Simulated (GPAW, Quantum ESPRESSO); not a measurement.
# Core-hole calculation of the B K edge in MgB2 (P6/mmm), part 3 of 5

Do two independent programs agree on the B K edge of MgB2 (P6/mmm)? The same cell and functional are run with XSpectra and with GPAW.

Quantum ESPRESSO 7.5 and GPAW 26.7.0; core-hole supercells, plane-wave PAW PBE.

So far. Step 2 (Ground state of the crystal (Quantum ESPRESSO)): The mesh shows no gap, so the system is treated as a metal and the core electron is put at the Fermi level (neutral cell). Step 3 (Spectrum without a core hole, B atom 2 (Quantum …): Main maxima below 24 eV (height): 0.4 eV (0.42), 8.6 eV (1.06), 10.8 eV (1.25), 13.2 eV (1.46), 16.7 eV (2.04), 17.8 eV (1.88) and 22.2 eV (1.15). A K edge sees empty p states on the absorber.

### 8. Spectrum with XCH, B atom 2 (Quantum ESPRESSO)

Level of this step: X-ray absorption near-edge structure, plane-wave PAW PBE, one-electron final states by a Lanczos continued fraction (Quantum ESPRESSO).

The Lanczos recursion gives the spectrum without computing empty bands; each polarisation needs a run of its own on the full k mesh. xe0 is set between filled and empty states, and states below it are cut, here at the Fermi level, which holds the excited electron. The file of filecore holds the core orbital, taken from the hole-free data set.

File xspectra.in:

```
&input_xspectra
   calculation='xanes_dipole', edge='K'
   prefix='x', outdir='tmp', xiabs=2, xe0=9.0763
   xonly_plot=.false., x_save_file='xanes.sav'
   xniter=3000, xcheck_conv=20, xerror=0.005
   xcoordcrys=.false., xepsilon(1)=1, xepsilon(2)=0, xepsilon(3)=0
/
&plot
   xnepoint=413, xemin=-10, xemax=45, terminator=.true., cut_occ_states=.true.
   xgamma=0.4
/
&pseudos
   filecore='../B.wfc'
/
&cut_occ
   cut_desmooth=0.1, cut_stepl=0.05, cut_stepu=0.05, cut_ierror=1e-5
/
7 7 4 0 0 0
```

xspectra_1.in, as its differences from xspectra.in of step 8:

```diff
@@ -5,3 +5,3 @@
    xniter=3000, xcheck_conv=20, xerror=0.005
-   xcoordcrys=.false., xepsilon(1)=1, xepsilon(2)=0, xepsilon(3)=0
+   xcoordcrys=.false., xepsilon(1)=0, xepsilon(2)=0, xepsilon(3)=1
 /
```

The run is started by

```
OMP_NUM_THREADS=1 mpirun --oversubscribe --bind-to none -np 4 xspectra.x -nk 4 -in xspectra.in > xspectra.out
```

Numbers of over 12 decimals in the logs are rounded to 6 here.

What it wrote:

```text
     [... banner and references ...]
Reading input_file

     calculation: xanes_dipole

     xepsilon  [cartesian coordinates]:   1.000000   0.000000   0.000000

     xonly_plot: FALSE
        => complete calculation: Lanczos + spectrum plot

     filecore (core-wavefunction file): ../B.wfc

     main plot parameters:
        cut_occ_states: TRUE
        gamma_mode:  constant
        -> using xgamma [eV]:  0.40
        xemin [eV]: -10.00
        xemax [eV]:  45.00
        xnepoint:  413
        xe0 [eV]:   9.076300 (energy zero read in input file)

     WARNING: variable ef_r is obsolete

                      Reading SCF save directory: x.save

     tmp/x.save/

     Exchange-correlation= PBE
                           (   1   4   3   4   0   0   0)

     G-vector sticks info

     negative rho (up, down):  5.749E-03 0.000E+00

                           Getting the Fermi energy

     From SCF save directory:
        ehomo [eV]:    9.4339 (highest occupied level)
        elumo [eV]:    9.5928 (lowest occupied level)
        ef    [eV]:    9.4339

     -> ef (in eV) will be written in x_save_file

                           Energy zero of the spectrum

     -> ef will NOT be used as energy zero of the spectrum
       (because xe0 read in input file)

     G-vector sticks info

     bravais-lattice index     =            0
     lattice parameter (alat)  =      10.0975  a.u.
     unit-cell volume          =    1175.7134 (a.u.)^3
     number of atoms/cell      =           18
     number of atomic types    =            3
     number of electrons       =        97.00
     number of Kohn-Sham states=           60
     kinetic-energy cutoff     =      58.0000  Ry
     charge density cutoff     =     430.0000  Ry
     Exchange-correlation= PBE
                           (   1   4   3   4   0   0   0)

     celldm(1)=  10.097519  celldm(2)=   0.000000  celldm(3)=   0.000000
     celldm(4)=   0.000000  celldm(5)=   0.000000  celldm(6)=   0.000000

     crystal axes: (cart. coord. in units of alat)
               a(1) = (   0.866025   0.500000   0.000000 )
               a(2) = (   0.866025  -0.500000   0.000000 )
               a(3) = (   0.000000   0.000000  -1.318642 )

     reciprocal axes: (cart. coord. in units 2 pi/alat)
               b(1) = (  0.577350  1.000000  0.000000 )
               b(2) = (  0.577350 -1.000000  0.000000 )
               b(3) = (  0.000000  0.000000 -0.758356 )

     PseudoPot. #1 for Mg:     Pseudo is Projector augmented-wave + core cor, Zval = 10.0

     ../pp/B.pbe-n-kjpaw-1sch.UPF
     Pseudo is Projector augmented-wave + core cor, Zval =  4.0
     Shape of augmentation charge: PSQ
     Using radial grid of 1059 points,  4 beta functions with:
                l(1) =   0
                l(2) =   0
                l(3) =   1
                l(4) =   1
     Q(r) pseudized with 0 coefficients

     ../pp/B.pbe-n-kjpaw.UPF
     Pseudo is Projector augmented-wave + core cor, Zval =  3.0
     Shape of augmentation charge: PSQ
     Using radial grid of 1059 points,  4 beta functions with:
                l(1) =   0
                l(2) =   0
                l(3) =   1
                l(4) =   1
     Q(r) pseudized with 0 coefficients

     atomic species   valence    mass     pseudopotential
     Mg               10.00     1.00000     Mg( 1.00)
     B0                4.00     1.00000     B ( 1.00)
     B                 3.00     1.00000     B ( 1.00)

     12 Sym. Ops. (no inversion) found

   Cartesian axes

     site n.     atom                  positions (alat units)
         1        Mg     tau(   1) = (   0.0000000   0.0000000   0.0000000  )
         2        Mg     tau(   2) = (   0.0000000   0.0000000  -0.6593209  )
         3        Mg     tau(   3) = (   0.5773503  -0.0000000   0.0000000  )
         4        Mg     tau(   4) = (   0.5773503  -0.0000000  -0.6593209  )
         5        Mg     tau(   5) = (   1.1547005  -0.0000000   0.0000000  )
         6        Mg     tau(   6) = (   1.1547005  -0.0000000  -0.6593209  )
[...]
16        B      tau(  16) = (   0.5773503   0.3333333  -0.3296605  )
        17        B      tau(  17) = (   0.2886751  -0.1666667  -0.9889814  )
        18        B      tau(  18) = (   0.2886751  -0.1666667  -0.3296605  )

     number of k points=   196  Marzari-Vanderbilt smearing, width (Ry)=  0.0150

     Number of k-points >= 100: set verbosity='high' to print them.

     Dense  grid:   177075 G-vectors     FFT dimensions: (  72,  72,  90)

     Smooth grid:    70343 G-vectors     FFT dimensions: (  54,  54,  72)

     The potential is recalculated from file :
     tmp/x.save/charge-density

     negative rho (up, down):  5.749E-03 0.000E+00
     Starting wfcs are   78 atomic wfcs
     Checking if some PAW data can be deallocated...

               Reading core wavefunction file for the absorbing atom

     ../B.wfc successfully read

                              Attributing the PAW radii
                     for the absorbing atom [units: Bohr radius]

        PAW proj 1: r_paw(l= 0)= 1.80  (1.5*r_cut)
        PAW proj 2: r_paw(l= 0)= 1.80  (1.5*r_cut)
        PAW proj 3: r_paw(l= 1)= 2.10  (1.5*r_cut)
        PAW proj 4: r_paw(l= 1)= 2.10  (1.5*r_cut)

        NB: The calculation will not necessary use all these r_paw values.
            - For a edge in the electric-dipole approximation,
              only the r_paw(l=1) values are used.
            - For a K edge in the electric-quadrupole approximation,
              only the r_paw(l=2) values are used.

            - For a L2 or L3 edge in the electric-quadrupole approximation,

              all projectors (s, p and d) are used.

                          Starting XANES calculation
                     in the electric dipole approximation

     Method of calculation based on the Lanczos recursion algorithm
        - STEP 1: Construction of a kpoint-dependent Lanczos basis,
          in which the Hamiltonian is tridiagonal (each 'iter'
          corresponds to the calculation of one more Lanczos vector)
        - STEP 2: Calculation of the cross-section as a continued fraction
          averaged over the k-points.

     ... Begin STEP 1 ...

        Radial transition matrix element(s) used in the calculation of the
        initial vector of the Lanczos basis (|tilde{phi}_abs> normalized)
        | For PAW proj. (l=1) #1: radial matrix element =   0.293845546
        | For PAW proj. (l=1) #2: radial matrix element =   0.367512525

NB: the    49 k-point are not all listed below because npool=  4
        |-------------------------------------------------------------
        ! k-point #     1:  ( 0.0000,  0.0000,  0.0000),  0.0102,   1
        |-------------------------------------------------------------
 okvan= T
        |   Norm of the initial Lanczos vector: 0.20708254E+00
        |   Estimated error at iter     20:   1.00518929
        |   Estimated error at iter     40:   1.13876060
        |   Estimated error at iter     60:   1.18145117
        |   Estimated error at iter     80:   0.98780897
        |   Estimated error at iter    100:   0.40190486
[...]
!   => CONVERGED at iter    300 with error=  0.00260568
        |-------------------------------------------------------------
        ! k-point #     2:  ( 0.0000,  0.0000, -0.1896),  0.0102,   1
        |-------------------------------------------------------------
 okvan= T
        |   Norm of the initial Lanczos vector: 0.20708323E+00
[...]
!   => CONVERGED at iter    500 with error=  0.00481131
        |-------------------------------------------------------------
     [... 46 further k-points ...]
        ! k-point #    49:  ( 0.4949, -0.5714,  0.0000),  0.0102,   1
        |-------------------------------------------------------------
 okvan= T
        |   Norm of the initial Lanczos vector: 0.20708226E+00
[...]
|   Estimated error at iter    720:   0.00821178
        |   Estimated error at iter    740:   0.00866397
        |   Estimated error at iter    760:   0.00516767
        !   => CONVERGED at iter    780 with error=  0.00302970

     Results of STEP 1 successfully written in x_save_file
     x_save_file name:
     ->  xanes.sav
     x_save_file version:  2

     ... End STEP 1 ...

     ... Begin STEP 2 ...

     The spectrum is calculated using the following parameters:
        xe0 [eV]:    9.0763
        the occupied states are elimintate from the spectrum
        xemin [eV]: -10.00
        xemax [eV]:  45.00
        xnepoint:  413
        constant broadening parameter [eV]:    0.400
        Core level energy [eV]:  -188.0
         (from electron binding energy of neutral atoms in X-ray data booklet)

     Cross-section successfully written in xanes.dat

     ... End STEP 2 ...

                                END JOB XSpectra
```

The job ended after 11 min (4 MPI ranks of Intel Xeon 6975P-C (Granite Rapids), shared host; peak memory 0.17 GiB).

The B K spectrum, B atom 2, excited-electron core hole (neutral cell) (energy from the energy zero of the input (xe0, at the border of filled and empty states); intensity scaled to a mean of 1 over the first 20 eV; the points at xe0, where the cut of filled states can leave a spike, are interpolated; polarised curves are means over the symmetry-equivalent atoms):

```
E (eV)  isotropic  ε ⊥ c  ε ∥ c
  -2.0       0.04   0.02   0.07
  -1.5       0.05   0.03   0.09
  -1.0       0.07   0.03   0.14
  -0.5       0.11   0.04   0.25
   0.0       0.23   0.05   0.60
   0.5       0.36   0.06   0.95
   1.0       0.35   0.07   0.92
   1.5       0.42   0.08   1.09
   2.0       0.49   0.11   1.26
   2.5       0.48   0.13   1.16
   3.0       0.53   0.18   1.22
   3.5       0.54   0.28   1.04
   4.0       0.58   0.41   0.93
   4.5       0.75   0.63   1.01
   5.0       1.07   1.02   1.17
   5.5       1.38   1.42   1.29
   6.0       1.46   1.60   1.19
   6.5       1.37   1.39   1.32
   7.0       1.30   1.33   1.23
   7.5       1.15   1.16   1.14
   8.0       1.32   1.34   1.28
   8.5       1.34   1.34   1.33
   9.0       1.30   1.37   1.16
   9.5       1.38   1.52   1.09
  10.0       1.49   1.65   1.17
  10.5       1.50   1.57   1.35
  11.0       1.41   1.55   1.13
  11.5       1.22   1.33   0.99
  12.0       1.34   1.44   1.12
  12.5       1.49   1.70   1.07
  13.0       1.49   1.77   0.92
  13.5       1.34   1.67   0.66
  14.0       1.11   1.43   0.49
  14.5       0.96   1.20   0.46
  15.0       1.02   1.24   0.57
  15.5       1.35   1.57   0.93
  16.0       1.29   1.54   0.80
  16.5       1.03   1.25   0.59
  17.0       0.98   1.20   0.52
  17.5       0.98   1.20   0.53
  18.0       0.76   0.87   0.56
  18.5       0.49   0.46   0.55
  19.0       0.40   0.31   0.59
  19.5       0.45   0.30   0.75
  20.0       0.60   0.37   1.05
  20.5       0.71   0.45   1.23
  21.0       0.70   0.47   1.16
  21.5       0.69   0.50   1.06
  22.0       0.72   0.54   1.06
  22.5       0.65   0.53   0.89
  23.0       0.52   0.43   0.72
  23.5       0.48   0.39   0.65
  24.0       0.47   0.43   0.53
  24.5       0.39   0.40   0.35
  25.0       0.33   0.36   0.26
  25.5       0.29   0.34   0.21
  26.0       0.31   0.35   0.21
  26.5       0.32   0.35   0.25
  27.0       0.35   0.38   0.28
  27.5       0.40   0.43   0.32
  28.0       0.44   0.47   0.37
  28.5       0.48   0.52   0.41
  29.0       0.56   0.65   0.40
  29.5       0.60   0.71   0.37
  30.0       0.63   0.74   0.41
  30.5       0.58   0.63   0.46
  31.0       0.44   0.45   0.41
  31.5       0.41   0.39   0.45
  32.0       0.41   0.37   0.49
```

Main maxima below 24 eV (height): 6.0 eV (1.46), 8.3 eV (1.37), 10.3 eV (1.53), 12.8 eV (1.52), 15.8 eV (1.40) and 22.0 eV (0.72). 

The total-energy difference is 192.02 eV. One term is added: -5.59 eV, since the hole is spin-paired here and a spin-polarised one costs that much less in the free atom (computed apart). The photon energy is then 186.43 eV. The functional leaves an error of a few eV in such absolute values.

### 9. Another broadening

The final state's lifetime shortens with energy, so measured features broaden above the edge; the saved Lanczos coefficients are redrawn with a width that grows.

File xspectra_plot.in:

```
&input_xspectra
   calculation='xanes_dipole', edge='K'
   prefix='x', outdir='tmp', xiabs=2, xe0=9.0763
   xonly_plot=.true., x_save_file='xanes.sav'
   xniter=3000, xcheck_conv=20, xerror=0.005
   xcoordcrys=.false., xepsilon(1)=1, xepsilon(2)=0, xepsilon(3)=0
/
&plot
   xnepoint=413, xemin=-10, xemax=45, terminator=.true., cut_occ_states=.true.
   gamma_mode='variable', gamma_energy(1)=4, gamma_energy(2)=25, gamma_value(1)=0.3, gamma_value(2)=2.5
/
&pseudos
   filecore='../B.wfc'
/
&cut_occ
   cut_desmooth=0.1, cut_stepl=0.05, cut_stepu=0.05, cut_ierror=1e-5
/
7 7 4 0 0 0
```

The run is started by

```
OMP_NUM_THREADS=1 xspectra.x -in xspectra_plot.in > xspectra_plot.out
```

What it wrote:

```text
     [... banner and references ...]
Reading input_file
     -------------------------------------------------------------------------

     calculation: xanes_dipole

     xonly_plot: TRUE
        => only the spectrum plot

     main plot parameters:
        cut_occ_states: TRUE
        gamma_mode:  variable
        -> first, constant up to point ( 4.00, 0.30) [eV]
        -> then, linear up to point (25.00, 2.50) [eV]
        -> finally, constant up to xemax
        xemin [eV]: -10.00
        xemax [eV]:  45.00
        xnepoint:  413
[...]
xemin [eV]: -10.00
        xemax [eV]:  45.00
        xnepoint:  413
        energy-dependent broadening parameter:
         -> first, constant up to point ( 4.00, 0.30) [eV]
         -> then, linear up to point (25.00, 2.50) [eV]
         -> finally, constant up to xemax
        Core level energy [eV]:  -188.0
         (from electron binding energy of neutral atoms in X-ray data booklet)

     Cross-section successfully written in xanes.dat

     -------------------------------------------------------------------------
                                END JOB XSpectra
     -------------------------------------------------------------------------
[key lines of the parts left out:]
Fermi level [eV]:   9.4339
```

It took 7.2 s on 1 MPI rank; peak memory 0.04 GiB.

With a Lorentzian half width 0.3 eV up to 4 eV, rising linearly to 2.5 eV at 25 eV, the maxima are 0.5 eV (0.40), 2.0 eV (0.53), 3.2 eV (0.58), 6.0 eV (1.45) and 10.2 eV (1.40).

### 10. Ground state of the crystal (GPAW)

The second program starts from its own ground state, on the same cell and functional.

File scf.py:

```python
import numpy as np
from ase import Atoms
from ase.parallel import parprint, paropen
from gpaw import GPAW, PW, FermiDirac, Mixer, MixerDif, setup_paths
from gpaw.test import gen
setup_paths.insert(0, '.')
gen('B', name='nch1s', xcname='PBE', corehole=(1, 0, 0), write_xml=True)
from gpaw.mpi import world
world.barrier()

atoms = Atoms('MgB2',
    cell=[[3.085, 0, 0],
     [-1.5425, 2.67168837, 0],
     [0, 0, 3.523]],
    scaled_positions=[[0, 0, 0],
     [0.66666667, 0.33333333, 0.5],
     [0.33333333, 0.66666667, 0.5]],
    pbc=True)
atoms.calc = calc = GPAW(legacy_gpaw=True, mode=PW(500, force_complex_dtype=True), xc='PBE', setups={1: 'nch1s'},
    kpts={'size': (9, 9, 7), 'gamma': True}, occupations=FermiDirac(0.05),
    charge=0, mixer=Mixer(0.1, 5, 50), maxiter=150,
    convergence={'density': 0.0001, 'eigenstates': 1e-6}, txt='scf.txt')
energy = atoms.get_potential_energy() + calc.get_reference_energy()
ef = calc.get_fermi_level()
out = dict(energy=energy, fermi=ef, forces=atoms.get_forces().tolist())
parprint(f'all-electron energy {energy:.4f} eV, Fermi level {ef:.4f} eV')
ev = np.array([[calc.get_eigenvalues(k, s) for k in range(len(calc.get_ibz_k_points()))] for s in range(calc.get_number_of_spins())])
out['homo'], out['lumo'], out['counts'] = ev[ev < ef].max(), ev[ev > ef].min(), sorted(set((ev < ef).sum((0, 2)).tolist()))
out['filled'] = (ev[:, 0] < ef).sum(1).tolist()
import json
with paropen('out.json', 'w') as f:
    json.dump(out, f)
```

The run is started by

```
OMP_NUM_THREADS=1 mpirun -n 4 gpaw python scf.py
```

What it wrote:

```text
Input parameters:
  convergence: {density: 0.0001,
                eigenstates: 1e-06}
  kpts: {gamma: True,
         size: (9, 9, 7)}
  maxiter: 150
  mixer: {backend: pulay,
          beta: 0.1,
          method: separate,
          nmaxold: 5,
          weight: 50}
  mode: {ecut: 500.0,
         force_complex_dtype: True,
         name: pw}
  occupations: {fixmagmom: False,
                name: fermi-dirac,
[...]
--------------------------------
2s(2) :    -0.347030     1.005232
*s    :     0.652970
2p(1) :    -0.132526     0.982729
*p    :     0.867474
*d    :     0.000000
--------------------------------

Diagonalizing with gridspacing h=0.050

state   all-electron     PAW
-------------------------------
2s:      -0.347030    -0.347449
2p:      -0.132526    -0.132867
*d:                    0.040435
*f:                    0.071313
-------------------------------
all-electron energy -6804.0229 eV, Fermi level 7.2333 eV
[key lines of the parts left out:]
Converged after 11 iterations.
Dipole moment: (-0.000005, 0.000003, -0.000000) |e|*Ang
Free energy:    -15.401249
Fermi level: 7.23334
```

The mesh shows no gap, so the system is treated as a metal and the core electron is put at the Fermi level (neutral cell).

(Continued in part 4 of 5.)

[Banner, clock and machine lines of the logs are left out without a mark of their own.]

[Logs are printed without paths, hosts, clocks, repeated set-up lines and the standing remarks that a program may print on its own settings, such as how far it seeks lower states.]

[Hosts, paths, dates, database ids (printed as entryN), source tags and the programs' standing remarks are cut or masked in the printed files.]

[Lists of maxima count a maximum above −3 eV only where it reaches 4 % of the highest in the window and stands out from its surroundings by 2 % of it (1.5 % where it reaches 55 %); shoulders and weaker maxima are passed over, and of the rest the first, up to two pre-edge ones and the few strongest are named.]
